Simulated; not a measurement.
# Rh(111) / 2 × (2 Zn(0001), 2 Rh(111)) / Rh(111): do interface resistances add?, part 2 of 2

Do coherent reflections add up in Rh(111) / 2 × (2 Zn(0001), 2 Rh(111)) / Rh(111)?

unnamed code; plane-wave DFT, PBE, PAW files; ballistic transport by layer matching (Landauer), zero bias.

So far. Step 4 (With 4 films, bilayers 4): The conductance of the junction is 5.1e14 S/m², 5.2 % under the 5.4e14 S/m² of the last finished run, within the error estimates, leads' steps apart, of 6 and 6.6 %. The estimate from the leads' steps, 12 %, is larger still.

## 5. With 5 films, bilayers 5

The stack now holds 5 films; the k-mesh follows the cell, and the energies span -0.27 to 0.27 eV.

System of this step: Rh(111) / 5 × (2 Zn(0001), 2 Rh(111)) / Rh(111). The cell holds 26 atoms: 16 Rh and 10 Zn. Its edges and angles: a = 2.689 Å, b = 2.689 Å, c = 59.439 Å, α = 88.7°, β = 91.3°, γ = 120.0°. It derives from Rh and Zn. Regions: lead, 8 atoms (8 Rh); films, 18 atoms (10 Zn and 8 Rh). The structure is stacked along c, and the current runs across the ab planes.

File input.yaml:

```yaml
crystal:
  lattice:
    - [2.6891977995, 0.0, 0.0]
    - [-1.3445988998, 2.3289136102, 0.0]
    - [-1.3445988998, 0.7763045367, 59.4182784464]
  atoms:
    - { symbol: Rh, position: [0.0061589376, 0.9938410624, 0.0184768127] }
    - { symbol: Rh, position: [0.3518101461, 0.6481898539, 0.0554304382] }
    - { symbol: Rh, position: [0.6974613546, 0.3025386454, 0.0923840637] }
    - { symbol: Rh, position: [0.0431125631, 0.9568874369, 0.1293376892] }
    - { symbol: Zn, position: [0.3894172005, 0.6105827995, 0.1682516016] }
    - { symbol: Zn, position: [0.7363752669, 0.2636247331, 0.2091258008] }
    - { symbol: Rh, position: [0.0826799044, 0.9173200956, 0.2480397131] }
    - { symbol: Rh, position: [0.4283311129, 0.5716688871, 0.2849933386] }
[... 14 atom lines left out ...]
    - { symbol: Rh, position: [0.6235541036, 0.3764458964, 0.8706623108] }
    - { symbol: Rh, position: [0.9692053121, 0.0307946879, 0.9076159363] }
    - { symbol: Rh, position: [0.3148565206, 0.6851434794, 0.9445695618] }
    - { symbol: Rh, position: [0.6605077291, 0.3394922709, 0.9815231873] }
kpoints:
  mp_grid: { grid: [16, 16, 1] }
hamiltonian:
  xc: pbe
scf:
  occupations: { method: fermi_dirac, width: 0.1 }
output:
  transmission:
    leads: [[0, 1]]
    kmesh: [32, 32]
    e_range: [-0.27, 0.27]
    de: 0.036
  write_potential: true
  write_density: true
  volumetric_format: npy
```

Started as:

```bash
> dft run input.yaml --threads 4 --pin off --max-ram 8192MiB --backend cpu --events-out ev --progress --plain --runs-dir out
```

Run time: 12 min. Hardware: 4 threads of Arm Neoverse V2, shared host; peak memory 4.7 GiB.

This step gave:

* free energy: -135638.1821 eV
* energy at zero smearing: -135637.7229 eV
* Fermi energy: 17.62 eV
* junction conductance per cell: 0.4127 G₀
* estimated errors of the junction's conductance: 1.7, 1.3, 6.8, 14.8, 0 % (energy step, band edges, k-mesh, leads' steps, distance from neutral)
* area resistance that the stack adds (contact term taken off, spin by spin): 1.509 fΩ m²

Per spin. The transmission, zone mean by energy, zero at the Fermi level:

```csv
energy (eV),"transmission, zone mean"
-0.270,0.410
-0.234,0.406
-0.198,0.433
-0.162,0.439
-0.126,0.454
-0.090,0.441
-0.054,0.409
-0.018,0.402
0.018,0.443
0.054,0.373
0.090,0.427
0.126,0.526
0.162,0.448
0.198,0.435
0.234,0.342
0.270,0.317
```

The conductance of the junction is 5.1e14 S/m², 0.12 % under the 5.1e14 S/m² of the last finished run, within the error estimates, leads' steps apart, of 6.6 and 6.8 %. The estimate from the leads' steps, 15 %, is larger still.

## 6. The ladder

Times are for 4 threads of Arm Neoverse V2, shared host. Results by setting:

| no. | bilayers | area resistance that the stack adds (contact term taken off, spin by spin) (fΩ m²) | conductance of the junction (S/m²) | time | memory (GiB) |
| --- | --- | --- | --- | --- | --- |
| 1 | 2 | 1.214 | 6.01e14 | 7.1 min | 1.6 |
| 2 | 3 | 1.405 | 5.39e14 | 1.9 min | 1.6 |
| 3 | 4 | 1.507 | 5.11e14 | 6.6 min | 3.5 |
| 4 | 5 | 1.509 | 5.11e14 | 12 min | 4.7 |

## 7. With 3 films

The same run once more with an input made wrong on purpose.

This step: plane-wave DFT, PBE, PAW files; ballistic transport by layer matching (Landauer), zero bias; changed: scf.occupations = {"method": "fixed"}, scf.max_iter = 100.

System of this step: Rh(111) / 3 × (2 Zn(0001), 2 Rh(111)) / Rh(111). The cell holds 18 atoms: 12 Rh and 6 Zn. Its edges and angles: a = 2.689 Å, b = 2.689 Å, c = 40.921 Å, α = 90.0°, β = 90.0°, γ = 120.0°. It derives from Rh and Zn. Regions: lead, 8 atoms (8 Rh); films, 10 atoms (6 Zn and 4 Rh). The structure is stacked along c, and the current runs across the ab planes.

File input.yaml:

```yaml
crystal:
  lattice:
    - [2.6891977995, 0.0, 0.0]
    - [-1.3445988998, 2.3289136102, 0.0]
    - [0.0, 0.0, 40.9206970089]
  atoms:
    - { symbol: Rh, position: [0.0, 0.0, 0.0268289762] }
    - { symbol: Rh, position: [0.3333333333, 0.6666666667, 0.0804869285] }
    - { symbol: Rh, position: [0.6666666667, 0.3333333333, 0.1341448808] }
    - { symbol: Rh, position: [0.0, 0.0, 0.1878028331] }
    - { symbol: Zn, position: [0.3333333333, 0.6666666667, 0.2443071903] }
    - { symbol: Zn, position: [0.6666666667, 0.3333333333, 0.3036579523] }
    - { symbol: Rh, position: [0.0, 0.0, 0.3601623095] }
    - { symbol: Rh, position: [0.3333333333, 0.6666666667, 0.4138202618] }
    - { symbol: Zn, position: [0.6666666667, 0.3333333333, 0.470324619] }
    - { symbol: Zn, position: [0.0, 0.0, 0.529675381] }
    - { symbol: Rh, position: [0.3333333333, 0.6666666667, 0.5861797382] }
    - { symbol: Rh, position: [0.6666666667, 0.3333333333, 0.6398376905] }
    - { symbol: Zn, position: [0.0, 0.0, 0.6963420477] }
    - { symbol: Zn, position: [0.3333333333, 0.6666666667, 0.7556928097] }
    - { symbol: Rh, position: [0.6666666667, 0.3333333333, 0.8121971669] }
    - { symbol: Rh, position: [0.0, 0.0, 0.8658551192] }
    - { symbol: Rh, position: [0.3333333333, 0.6666666667, 0.9195130715] }
    - { symbol: Rh, position: [0.6666666667, 0.3333333333, 0.9731710238] }
kpoints:
  mp_grid: { grid: [16, 16, 1] }
hamiltonian:
  xc: pbe
scf:
  occupations: { method: fixed }
  max_iter: 100
output:
  transmission:
    leads: [[0, 1]]
    kmesh: [32, 32]
    e_range: [-0.27, 0.27]
    de: 0.036
  write_potential: true
  write_density: true
  volumetric_format: npy
```

Run time: 42 s. Hardware: 4 threads; peak memory 1.6 GiB.

The run ended with an error after its SCF cycle had converged; no result of it is taken.

The program's message: “Error: transmission: the occupations are fixed, or their smearing has no width, and the bands show no gap above the filled ones: solve more bands, or use a smearing of finite width”

The fault put into the input: fixed occupations whatever the gap (scf.occupations = {"method": "fixed"}).

## 8. Summary of results

```
area resistance, 2 films : 1.21 fΩ m²
area resistance, 3 films : 1.40 fΩ m²
area resistance, 4 films : 1.51 fΩ m²
area resistance, 5 films : 1.51 fΩ m²
```

In words: The stack adds 1.2 fΩ m² with 2 films and 1.5 fΩ m² with 5. From 3 films on no step exceeds the two runs' error estimates together, so further interfaces add little that these runs resolve. Atoms sit on ideal sites and aren't relaxed. The program's estimate of the error from the leads' steps alone runs to 1355 %, although the steps are small; only longer leads would test it. Zn(0001) is stretched by 0.92 % in plane to fit Rh(111), at its own atomic volume.

[Logs are printed without paths, hosts, clocks, repeated set-up lines and the standing remarks that a program may print on its own settings, such as how far it seeks lower states.]

[Hosts, paths, dates, database ids (printed as entryN), source tags and the programs' standing remarks are cut or masked in the printed files.]
